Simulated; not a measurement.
# Interface layers in TaN/ZnO/TaN, part 5 of 6

The clean TaN/ZnO/TaN junction against two with a changed interface. Both electrodes are TaN rock salt(111); the barrier is ZnO wurtzite(0001) (whole bilayers). In the first transport cell, after relaxation, the nearest pair of electrode and barrier is Ta–O at 2.05 Å, along the normal, at the lower face and Ta–Zn at 2.91 Å, at a slant, at the upper one. Added layers are forced onto the same net, whatever their own spacing. All share a net of side 3.125 Å, which strains the lower electrode by +0.0 % and the barrier by -5.0 %, against typed lattice constants near PBE's. The first steps treat the bulk electrodes alone.

PBE DFT, plane waves, PAW files (the session's first sound run).

So far, transmission at the Fermi level (a spin, zone mean): step 4 (transmission over a wide range of energy, inserted clean, atomic planes in the …) 0.0320; step 5 (conductance on a fine mesh, inserted clean, atomic planes in the barrier 8) 0.0211.

### 7. Transmission over a wide range of energy, inserted 1 monolayer of V at the left face, gap between the electrodes 15.67 Å

This step: PBE DFT, plane waves, PAW files; ballistic transmission by layer matching between semi-infinite leads.

System of this step: TaN/1 monolayer of V/ZnO/TaN. The cell holds 39 atoms: 16 Ta, 14 N, 1 V, 4 O and 4 Zn. Its edges and angles: a = 3.125 Å, b = 3.125 Å, c = 65.308 Å, α = 90.0°, β = 90.0°, γ = 120.0°. Regions: left electrode, 15 atoms (8 Ta and 7 N); barrier, 9 atoms (1 V, 4 O and 4 Zn); right electrode, 15 atoms (8 Ta and 7 N). Vacuum lies along c.

A wide window again for the changed junction, to set beside the clean one.

input.yaml reads:

```yaml
crystal:
  lattice:
    - [3.125, 0.0, 0.0]
    - [-1.5625, 2.7063293868, 0.0]
    - [0.0, 0.0, 65.3081905065]
  atoms:
    - { symbol: Ta, position: [0.33333333, 0.66666667, 0.1071841058] }
    - { symbol: "N", position: [0.66666667, 0.33333333, 0.1266771515] }
    - { symbol: Ta, position: [0.0, 0.0, 0.1461701971] }
    - { symbol: "N", position: [0.33333333, 0.66666667, 0.1656632428] }
    - { symbol: Ta, position: [0.66666667, 0.33333333, 0.1851562885] }
    - { symbol: "N", position: [0.0, 0.0, 0.2046493342] }
    - { symbol: Ta, position: [0.33333333, 0.66666667, 0.2241423799] }
    - { symbol: "N", position: [0.66666667, 0.33333333, 0.2436354256] }
    - { symbol: Ta, position: [0.0, 0.0, 0.2631284712] }
    - { symbol: "N", position: [0.33333333, 0.66666667, 0.2826215169] }
    - { symbol: Ta, position: [0.66666667, 0.33333333, 0.3021145626] }
    - { symbol: "N", position: [0.0, 0.0, 0.3216076083] }
    - { symbol: Ta, position: [0.33333333, 0.66666667, 0.341100654] }
    - { symbol: "N", position: [0.66666667, 0.33333333, 0.3605936996] }
    - { symbol: Ta, position: [0.0, 0.0, 0.3800017406] }
    - { symbol: V, position: [0.33333333, 0.66666667, 0.4140799975] }
    - { symbol: O, position: [0.33333333, 0.66666667, 0.4435647867] }
    - { symbol: Zn, position: [0.66666667, 0.33333333, 0.4563432075] }
    - { symbol: O, position: [0.66666667, 0.33333333, 0.4859468672] }
    - { symbol: Zn, position: [0.33333333, 0.66666667, 0.4988908284] }
    - { symbol: O, position: [0.33333333, 0.66666667, 0.5285689215] }
    - { symbol: Zn, position: [0.66666667, 0.33333333, 0.5413614306] }
    - { symbol: O, position: [0.66666667, 0.33333333, 0.5710932289] }
    - { symbol: Zn, position: [0.33333333, 0.66666667, 0.5849441087] }
    - { symbol: Ta, position: [0.66666667, 0.33333333, 0.6198843721] }
    - { symbol: "N", position: [0.0, 0.0, 0.6394063004] }
    - { symbol: Ta, position: [0.33333333, 0.66666667, 0.658899346] }
    - { symbol: "N", position: [0.66666667, 0.33333333, 0.6783923917] }
    - { symbol: Ta, position: [0.0, 0.0, 0.6978854374] }
    - { symbol: "N", position: [0.33333333, 0.66666667, 0.7173784831] }
    - { symbol: Ta, position: [0.66666667, 0.33333333, 0.7368715288] }
    - { symbol: "N", position: [0.0, 0.0, 0.7563645744] }
    - { symbol: Ta, position: [0.33333333, 0.66666667, 0.7758576201] }
    - { symbol: "N", position: [0.66666667, 0.33333333, 0.7953506658] }
    - { symbol: Ta, position: [0.0, 0.0, 0.8148437115] }
    - { symbol: "N", position: [0.33333333, 0.66666667, 0.8343367572] }
    - { symbol: Ta, position: [0.66666667, 0.33333333, 0.8538298029] }
    - { symbol: "N", position: [0.0, 0.0, 0.8733228485] }
    - { symbol: Ta, position: [0.33333333, 0.66666667, 0.8928158942] }
kpoints:
  mp_grid: { grid: [12, 12, 1] }
scf:
  occupations: { method: fermi_dirac, width: 0.1 }
  max_iter: 150
hamiltonian:
  xc: pbe
output:
  transmission:
    kmesh: [12, 12]
    e_range: [-2.5, 2.5]
    de: 0.1
    leads: [[6, 8], [31, 33]]
  dos: { projected: true, e_range: [-6, 5], de: 0.05 }
  write_potential: true
  write_density: true
  volumetric_format: npy
  elf: true
```

Launch:

```console
> dft run input.yaml --threads 8 --pin off --max-ram 24576MiB --backend cpu --events-out ev --progress --plain --runs-dir out
```

Numbers of over 12 decimals in the logs are rounded to 6 here.

Log:

```text
[...]
Crystal: 39 atoms, lattice volume = 552.330 Å³
Basis set: ecut = 420 eV, 10707 PW (Γ)
Bands: 221, of which v1, the nominal top of the filled ones, is band 182 counted from 1 (181 counted from 0)
Symmetry: 6 space group operations
[...]
k-points: 19 of 144 (time reversal used)
[...]
SCF iter   1: F=—  HF=-182772.068548 eV  |F-HF|=—  |Δ(HF+E_count)|=         —  Δρ=2.60e-2  dr2=2.18e2  ethr=1.77e-3  ⟨swp⟩=8.3  Hψ=20163  notcnv=0
[...]
SCF iter  11: F=-182771.386915 eV  HF=-182771.386915 eV  |F-HF|=7.44e-8  |Δ(HF+E_count)|=   2.77e-8  Δρ=1.88e-6  dr2=8.08e-8  ethr=2.75e-11  ⟨swp⟩=12.4  Hψ=14600  notcnv=0
SCF 1 converged in 11 iterations: F = -182771.386915 eV  dr2 = 8.08e-8
[...]
transmission: 121 of 1197 steps passed
transmission: 247 of 1197 steps passed
[...]
transmission: 1197 of 1197 steps passed
[...]
SCF converged after 11 iterations
Free energy (F): -182771.386915 eV
[...]
Internal energy: -182770.764194 eV  (E = F + TS)
E sigma→0 (E₀):  -182771.075554 eV
Entropy (-TS):   -0.622720 eV (-15.967 meV/atom)
Fermi energy:    14.006642 eV
[...]
--- Band table (eV; the first three rows and the last of 19) ---
  k-point 0: bands = [... 178 lower, 12.9655, 12.9655, 12.9722, 12.9722, 12.9775, 13.1311, 13.3117, 13.5786, ... 35 higher]
  k-point 1: bands = [... 178 lower, 13.0209, 13.0591, 13.1670, 13.1675, 13.2292, 13.3498, 13.3913, 13.4779, ... 35 higher]
  k-point 2: bands = [... 178 lower, 13.1872, 13.2549, 13.4211, 13.5447, 13.5777, 13.6473, 13.6741, 13.7798, ... 35 higher]
  k-point 18: bands = [... 178 lower, 13.7512, 13.9368, 13.9797, 14.0675, 14.0851, 14.3118, 14.3860, 14.4470, ... 35 higher]
--- Transmission ---
  basis      : 73 plane waves across, 63 finite elements along
  points     : 19, standing for a mesh of 12 x 12
[...]
channels       : 1.875000e0 a spin
[...]
slowest decay  : 0.0249 /Å at (0.3333, 0.3333)
[...]
channels       : 1.875000e0 a spin
[...]
slowest decay  : 0.0241 /Å at (0.3333, 0.3333)
  junction   : crystal 0 to crystal 1, 17.31 to 48.00 Å
    transmission   : 4.107306e-3 a spin
[...]
```

Wall time 1.9 min (8 threads of Arm Neoverse V2, shared host); peak memory 5.9 GiB; 14 min of CPU time.

This step gave:

| Item | Value |
| --- | --- |
| free energy | -182771.3869 eV |
| Fermi energy | 14.01 eV |
| transmission at the Fermi level (a spin, zone mean) | 0.004107 |
| channels of the lower lead | 1.875 |
| channels of the upper lead | 1.875 |
| potential step in the lower lead | 18.8 meV |

One spin. Table of transmission, zone mean by energy, zero at the Fermi level:

| energy (eV) | transmission, zone mean |
| --- | --- |
| -2.50 | 0.00375 |
| -2.40 | 0.0308 |
| -2.30 | 0.0303 |
| -2.10 | 0.0305 |
| -2.00 | 0.0129 |
| -1.80 | 0.00238 |
| -1.50 | 7.6e-4 |
| -1.30 | 5.5e-4 |
| -1.10 | 3.2e-4 |
| -0.80 | 3.9e-4 |
| -0.60 | 6.7e-4 |
| -0.40 | 0.00172 |
| -0.10 | 0.00222 |
| 0.00 | 0.00411 |
| 0.10 | 0.0163 |
| 0.40 | 0.00127 |
| 0.60 | 0.00660 |
| 0.80 | 0.00556 |
| 1.10 | 0.00325 |
| 1.30 | 0.0866 |
| 1.50 | 0.0290 |
| 1.60 | 0.0486 |
| 1.80 | 0.00541 |
| 2.00 | 0.0246 |
| 2.10 | 0.0567 |
| 2.30 | 0.00788 |
| 2.50 | 0.0592 |

One spin. Table of open channels, zone mean by energy, zero at the Fermi level:

| energy (eV) | lower lead | upper lead |
| --- | --- | --- |
| -2.50 | 0.812 | 0.812 |
| -2.40 | 0.854 | 0.854 |
| -2.20 | 0.938 | 0.938 |
| -2.10 | 1.02 | 1.02 |
| -2.00 | 1.12 | 1.12 |
| -1.80 | 1.25 | 1.25 |
| -1.70 | 1.25 | 1.25 |
| -1.60 | 1.33 | 1.33 |
| -1.40 | 1.38 | 1.38 |
| -1.30 | 1.38 | 1.38 |
| -1.10 | 1.46 | 1.46 |
| -1.00 | 1.54 | 1.54 |
| -0.90 | 1.58 | 1.58 |
| -0.70 | 1.67 | 1.67 |
| -0.60 | 1.58 | 1.58 |
| -0.50 | 1.67 | 1.67 |
| -0.30 | 1.88 | 1.88 |
| -0.20 | 1.96 | 1.96 |
| -0.10 | 1.88 | 1.88 |
| 0.00 | 1.88 | 1.88 |
| 0.10 | 1.89 | 1.92 |
| 0.20 | 1.97 | 1.97 |
| 0.30 | 1.93 | 1.93 |
| 0.50 | 1.72 | 1.72 |
| 0.60 | 2.01 | 2.01 |
| 0.70 | 2.14 | 2.14 |
| 0.90 | 2.39 | 2.39 |
| 1.00 | 2.35 | 2.43 |
| 1.10 | 2.39 | 2.39 |
| 1.30 | 2.60 | 2.60 |
| 1.40 | 2.60 | 2.60 |
| 1.60 | 2.94 | 2.94 |
| 1.70 | 2.94 | 2.85 |
| 1.80 | 3.15 | 3.10 |
| 2.00 | 3.31 | 3.27 |
| 2.10 | 2.98 | 3.06 |
| 2.20 | 2.83 | 2.83 |
| 2.40 | 2.71 | 2.71 |
| 2.50 | 2.5 | 2.5 |

Transmission over k1 and k2. At 0.0000 eV from the Fermi level; zeros and values more than six decades under the largest are shown at that floor.

log10 of the mean of each cell; the least values stand at a floor. Values, 12 rows by 12 columns:
```
-5.6 -5.5 -4.4 -4.5 -4.5 -4.4 -5.5 -5.6 -6.3 -4.2 -4.2 -6.3
-4.1 -4.4 -3.7 -2.8 -3.9 -2.8 -3.7 -4.4 -4.1 -4.2 -7.2 -4.2
-3.9 -4.5 -2.8 -2.1 -2.8 -2.8 -2.1 -2.8 -4.5 -3.9 -4.2 -4.2
-4.1 -4.5 -3.9 -2.8 -2.5 -2.9 -2.5 -2.8 -3.9 -4.5 -4.1 -6.3
-5.6 -4.4 -2.8 -2.8 -2.9 -1.2 -1.2 -2.9 -2.8 -2.8 -4.4 -5.6
-5.8 -5.5 -3.7 -2.1 -2.5 -1.2 -1.2 -1.2 -2.5 -2.1 -3.7 -5.5
-5.6 -5.6 -4.4 -2.8 -2.8 -2.9 -1.2 -1.2 -2.9 -2.8 -2.8 -4.4
-4.1 -6.3 -4.1 -4.5 -3.9 -2.8 -2.5 -2.9 -2.5 -2.8 -3.9 -4.5
-3.9 -4.2 -4.2 -3.9 -4.5 -2.8 -2.1 -2.8 -2.8 -2.1 -2.8 -4.5
-4.1 -4.2 -7.2 -4.2 -4.1 -4.4 -3.7 -2.8 -3.9 -2.8 -3.7 -4.4
-5.6 -6.3 -4.2 -4.2 -6.3 -5.6 -5.5 -4.4 -4.5 -4.5 -4.4 -5.5
-5.8 -5.6 -4.1 -3.9 -4.1 -5.6 -5.8 -5.6 -4.1 -3.9 -4.1 -5.6
```
Columns: k1 (b1) from -0.5 to 0.417; rows upwards: k2 (b2) from -0.5 to 0.417.

Open channels of the lower lead over k1 and k2. At 0.0000 eV from the Fermi level.

Values, 12 rows by 12 columns:
```
1.00 1.00 2.00 2.00 2.00 2.00 1.00 1.00 1.00 2.00 2.00 1.00
1.00 2.00 1.00 2.00 1.00 2.00 1.00 2.00 1.00 2.00 0.00 2.00
2.00 2.00 2.00 3.00 3.00 3.00 3.00 2.00 2.00 2.00 2.00 2.00
1.00 2.00 1.00 3.00 3.00 3.00 3.00 3.00 1.00 2.00 1.00 1.00
1.00 2.00 2.00 3.00 3.00 3.00 3.00 3.00 3.00 2.00 2.00 1.00
1.00 1.00 1.00 3.00 3.00 3.00 3.00 3.00 3.00 3.00 1.00 1.00
1.00 1.00 2.00 2.00 3.00 3.00 3.00 3.00 3.00 3.00 2.00 2.00
1.00 1.00 1.00 2.00 1.00 3.00 3.00 3.00 3.00 3.00 1.00 2.00
2.00 2.00 2.00 2.00 2.00 2.00 3.00 3.00 3.00 3.00 2.00 2.00
1.00 2.00 0.00 2.00 1.00 2.00 1.00 2.00 1.00 2.00 1.00 2.00
1.00 1.00 2.00 2.00 1.00 1.00 1.00 2.00 2.00 2.00 2.00 1.00
1.00 1.00 1.00 2.00 1.00 1.00 1.00 1.00 1.00 2.00 1.00 1.00
```
Columns: k1 (b1) from -0.5 to 0.417; rows upwards: k2 (b2) from -0.5 to 0.417.

Projected DOS an atom over height of the atomic layer and energy from the Fermi level. Layers: Ta N Ta N Ta N Ta N Ta N Ta N Ta N Ta V O Zn O Zn O Zn O Zn Ta N Ta N Ta N Ta N Ta N Ta N Ta N Ta; projections on atoms miss part of the total, and the computed bands can run out at the top of the range; a column is the mean of 3 neighbouring layers, the last of those left over.

Ten even steps from '_' (0.01 states/eV) to '@' (3.30 states/eV), each cell a mean:
```
::..::..::..____::..::..::
--::--::--..____--::--::--
--..--..::..____--::--..--
::..::..::::____::..::..::
::..::......____::..::..::
::__......--____::__..__..
..__..__..==____..__..__..
::__..__..::____..__..__::
::__..__....____..__..__::
..__..__..______..__..__..
..______....____..______..
..______..____..::__..__..
________..__::::..________
________..__::....________
________..__--::__________
__________..--..__________
__________..::..__________
__________::....__________
__________::....__________
__________::..::__________
__..__......::............
..........__::@@..........
```
Columns: height of the atomic layer (Å) from 8.27 to 57.0 (not evenly spaced); rows upwards: energy from the Fermi level (eV) from -6 to 2.65.

ELF in the ca plane at fractional y = 0.667, with atoms of Ta and N and V and O and Zn within 0.2 Å of it. It is the smooth field of the valence electrons, not physical close to the nuclei.

Ten even steps from '0' (0.00) to '9' (0.80), each cell a mean:
```
22675322476324323543321111122135763100011112
22675322576324323554321011122136763100011112
22452232245312234322111354211123432111355311
22323787423223564247622899831001111112799851
22226736732246884389963977972001100002987983
22227726832247984389963976972001100002986983
22323788422224564258732899841001110012799962
22442243244212234322201465311113321111366421
```
Columns run along c (16.0 Å, from fractional 0.31 to 0.55 of the cell), rows up along a (3.1 Å). Atoms in or near the plane, at fractional coordinates: Ta at (0.34, 0.33), V at (0.41, 0.33), O at (0.44, 0.33), Zn at (0.50, 0.33), O at (0.53, 0.33).

Valence density in the ca plane at fractional y = 0.667, with atoms of Ta and N and V and O and Zn within 0.2 Å of it. It is the smooth field of the valence electrons, not physical close to the nuclei.

Ten steps, logarithmic in the rise over the least value, from '0' (0 e/Å³) to '9' (21 e/Å³), each cell a mean:
```
21112332222111122223311111000001111001221000
11112332222111122223311111000001121001221000
22222221222222222122211112100112111001111110
34432111112555321111111245531344310000124431
45652110114666521011111378853567520000159962
45653110114666521011111378853577520000159962
34432111113565421111111246632355310000135531
22222221122233211112211112210122210000112110
```
Columns run along c (16.0 Å, from fractional 0.27 to 0.52 of the cell), rows up along a (3.1 Å). Atoms in or near the plane, at fractional coordinates: N at (0.28, 0.33), Ta at (0.34, 0.33), V at (0.41, 0.33), O at (0.44, 0.33), Zn at (0.50, 0.33).

Electrostatic potential energy in the ca plane at fractional y = 0.667, with atoms of Ta and N and V and O and Zn within 0.2 Å of it. With pseudopotentials it is smooth inside the atoms' cores, unlike the true potential.

Values in eV, 5 rows by 16 columns, each cell a mean:
```
  8   1  -1  11  10  11   3  -1  14  14  16  10   7  15  15  15
  9   5   4  10  -1   8   7   5  12   6  14  11  10  16  10  11
-15   1  12   2 -34  -6  13  14   1 -15   1 -13  14  15 -13  -8
-25  -3  13   0 -39 -10  14  15  -2 -15  -5 -25  15  14 -19 -13
  6   7   8   8 -12   4   9   8   9  -4  12   8  13  15   3   6
```
Columns run along c (16.0 Å, from fractional 0.27 to 0.52 of the cell; values clipped at the 3rd and 97th percentile), rows up along a (3.1 Å). Atoms in or near the plane, at fractional coordinates: N at (0.28, 0.33), Ta at (0.34, 0.33), V at (0.41, 0.33), O at (0.44, 0.33), Zn at (0.50, 0.33).

At the Fermi level the transmission is 0.0041, as a zone mean for one spin on this coarse mesh. In the worse lead the potential repeats within 19 meV, which the program lets pass.

### 8. Conductance on a fine mesh, inserted 1 monolayer of V at the left face, gap between the electrodes 15.67 Å

The conductance of the changed junction, on the mesh and energies of the first conductance run.

input.yaml, as its differences from that of step 7:

```diff
@@ -54,10 +54,5 @@
   transmission:
-    kmesh: [12, 12]
-    e_range: [-2.5, 2.5]
-    de: 0.1
+    kmesh: [30, 30]
+    e_range: [-0.26, 0.27]
+    de: 0.0375
     leads: [[6, 8], [31, 33]]
-  dos: { projected: true, e_range: [-6, 5], de: 0.05 }
-  write_potential: true
-  write_density: true
-  volumetric_format: npy
-  elf: true
```

Log:

```text
[...]
Crystal: 39 atoms, lattice volume = 552.330 Å³
Basis set: ecut = 420 eV, 10707 PW (Γ)
Bands: 221, of which v1, the nominal top of the filled ones, is band 182 counted from 1 (181 counted from 0)
Symmetry: 6 space group operations
[...]
k-points: 19 of 144 (time reversal used)
[...]
SCF iter   1: F=—  HF=-182772.068548 eV  |F-HF|=—  |Δ(HF+E_count)|=         —  Δρ=2.60e-2  dr2=2.18e2  ethr=1.77e-3  ⟨swp⟩=8.3  Hψ=20163  notcnv=0
[...]
SCF iter  11: F=-182771.386915 eV  HF=-182771.386915 eV  |F-HF|=7.44e-8  |Δ(HF+E_count)|=   2.77e-8  Δρ=1.88e-6  dr2=8.08e-8  ethr=2.75e-11  ⟨swp⟩=12.4  Hψ=14600  notcnv=0
SCF 1 converged in 11 iterations: F = -182771.386915 eV  dr2 = 8.08e-8
[...]
transmission: 496 of 4914 steps passed
transmission: 988 of 4914 steps passed
[...]
transmission: 4914 of 4914 steps passed
SCF converged after 11 iterations
Free energy (F): -182771.386915 eV
[...]
Internal energy: -182770.764194 eV  (E = F + TS)
E sigma→0 (E₀):  -182771.075554 eV
Entropy (-TS):   -0.622720 eV (-15.967 meV/atom)
Fermi energy:    14.006642 eV
[...]
--- Band table (eV; the first three rows and the last of 19) ---
  k-point 0: bands = [... 178 lower, 12.9655, 12.9655, 12.9722, 12.9722, 12.9775, 13.1311, 13.3117, 13.5786, ... 35 higher]
  k-point 1: bands = [... 178 lower, 13.0209, 13.0591, 13.1670, 13.1675, 13.2292, 13.3498, 13.3913, 13.4779, ... 35 higher]
  k-point 2: bands = [... 178 lower, 13.1872, 13.2549, 13.4211, 13.5447, 13.5777, 13.6473, 13.6741, 13.7798, ... 35 higher]
  k-point 18: bands = [... 178 lower, 13.7512, 13.9368, 13.9797, 14.0675, 14.0851, 14.3118, 14.3860, 14.4470, ... 35 higher]
--- Transmission ---
  basis      : 73 plane waves across, 54 finite elements along
  points     : 91, standing for a mesh of 30 x 30
[...]
filled         : 15.0 meV under the level at which it is neutral
    channels       : 1.846667e0 a spin
[...]
slowest decay  : 0.0252 /Å at (0.3333, 0.3333)
[...]
filled         : 20.9 meV under the level at which it is neutral
    channels       : 1.846667e0 a spin
[...]
slowest decay  : 0.0245 /Å at (0.3333, 0.3333)
  junction   : crystal 0 to crystal 1, 17.31 to 48.00 Å
    transmission   : 5.953817e-3 a spin
[...]
resistance     : 1.7445e-1 Ω µm² beyond half of each lead's own
```

It took 2.4 min on 8 threads; peak memory 5.3 GiB; 17 min of CPU time.

This step gave:

```yaml
transmission_at_the_fermi_level_a_spin_zone_mean: 0.005954
channels_of_the_lower_lead: 1.847
channels_of_the_upper_lead: 1.847
junction_conductance: 5.71e12 S/m²
error_estimates_by_source_in_the_log_s_order: 1.8, 0.2, 72.7, 42.7, 8.3 %
resistance_area_product_beyond_the_leads: 0.1744 Ω um²
```

One spin. Transmission, zone mean against energy, zero at the Fermi level:

| energy (eV) | transmission, zone mean |
| --- | --- |
| -0.260 | 0.00376 |
| -0.223 | 0.00592 |
| -0.185 | 0.00736 |
| -0.147 | 0.00621 |
| -0.110 | 0.00659 |
| -0.072 | 0.00810 |
| -0.035 | 0.00797 |
| 0.003 | 0.00595 |
| 0.040 | 0.00441 |
| 0.077 | 0.00492 |
| 0.115 | 0.00695 |
| 0.152 | 0.00540 |
| 0.190 | 0.00468 |
| 0.228 | 0.00359 |
| 0.265 | 0.00277 |

One spin. Table of open channels, zone mean by energy, zero at the Fermi level:

| energy (eV) | lower lead | upper lead |
| --- | --- | --- |
| -0.260 | 1.83 | 1.81 |
| -0.223 | 1.84 | 1.84 |
| -0.185 | 1.87 | 1.87 |
| -0.147 | 1.83 | 1.85 |
| -0.110 | 1.88 | 1.88 |
| -0.072 | 1.81 | 1.81 |
| -0.035 | 1.83 | 1.81 |
| 0.003 | 1.85 | 1.85 |
| 0.040 | 1.85 | 1.83 |
| 0.077 | 1.81 | 1.82 |
| 0.115 | 1.82 | 1.80 |
| 0.152 | 1.88 | 1.84 |
| 0.190 | 1.86 | 1.87 |
| 0.228 | 1.86 | 1.84 |
| 0.265 | 1.87 | 1.86 |

Transmission over k1 and k2. At 0.0025 eV from the Fermi level; zeros and values more than six decades under the largest are shown at that floor.

log10 of the mean of each cell. Values, 12 rows by 16 columns:
```
-5.6 -5.5 -4.5 -4.0 -4.3 -4.1 -4.1 -5.2 -5.6 -5.7 -4.9 -4.1 -4.0 -4.0 -4.5 -5.8
-4.3 -4.6 -4.3 -3.1 -3.1 -4.0 -3.2 -3.0 -4.2 -4.7 -4.2 -4.1 -4.5 -5.0 -4.6 -4.1
-3.9 -4.1 -3.0 -2.3 -2.3 -2.9 -3.0 -2.3 -2.3 -2.8 -3.8 -4.0 -4.0 -4.3 -4.5 -3.9
-3.9 -4.6 -3.9 -2.9 -2.4 -2.5 -2.7 -2.6 -2.3 -2.7 -3.7 -4.4 -4.1 -3.9 -4.4 -4.0
-4.4 -4.1 -3.2 -3.0 -2.7 -2.7 -2.0 -1.2 -1.3 -2.7 -2.9 -3.1 -3.0 -3.9 -5.2 -5.8
-5.7 -5.2 -3.3 -2.4 -2.3 -2.5 -1.5 -0.7 -0.9 -1.0 -2.6 -2.3 -2.2 -3.3 -5.4 -5.6
-5.7 -5.6 -4.7 -2.8 -2.4 -2.6 -2.6 -1.3 -0.8 -0.8 -2.4 -2.6 -2.4 -2.6 -3.7 -5.1
-4.4 -5.4 -4.2 -3.8 -3.6 -3.5 -2.9 -2.6 -2.3 -2.4 -2.7 -2.6 -3.0 -3.5 -3.7 -4.0
-3.8 -4.2 -4.2 -3.9 -4.2 -4.3 -3.2 -2.3 -2.2 -2.6 -2.7 -2.4 -2.3 -2.8 -3.8 -4.4
-3.8 -4.1 -5.0 -4.4 -3.9 -3.9 -3.6 -2.8 -2.4 -2.7 -3.5 -2.9 -2.3 -2.8 -3.6 -4.0
-4.7 -4.6 -4.5 -4.5 -4.3 -4.5 -5.2 -5.5 -4.9 -3.5 -3.8 -4.3 -3.5 -3.9 -5.4 -5.4
-5.7 -5.7 -4.2 -3.9 -3.9 -4.1 -5.3 -5.7 -5.6 -5.1 -4.1 -4.0 -4.0 -4.0 -5.2 -5.6
```
Columns: k1 (b1) from -0.5 to 0.467; rows upwards: k2 (b2) from -0.5 to 0.467.

G = 5.7e12 S/m² (1/G = 0.175 Ω µm²), 0.30 times the clean junction. The largest error estimate is 73 %, from the mesh across the current. In the worse lead the potential repeats within 19 meV, which the program lets pass, though it still puts 43 % of error on the junction's conductance through them.

(Part 5 of 6 ends here.)

[Logs are printed without paths, hosts, clocks, repeated set-up lines and the standing remarks that a program may print on its own settings, such as how far it seeks lower states.]

[Hosts, paths, dates, database ids (printed as entryN), source tags and the programs' standing remarks are cut or masked in the printed files.]
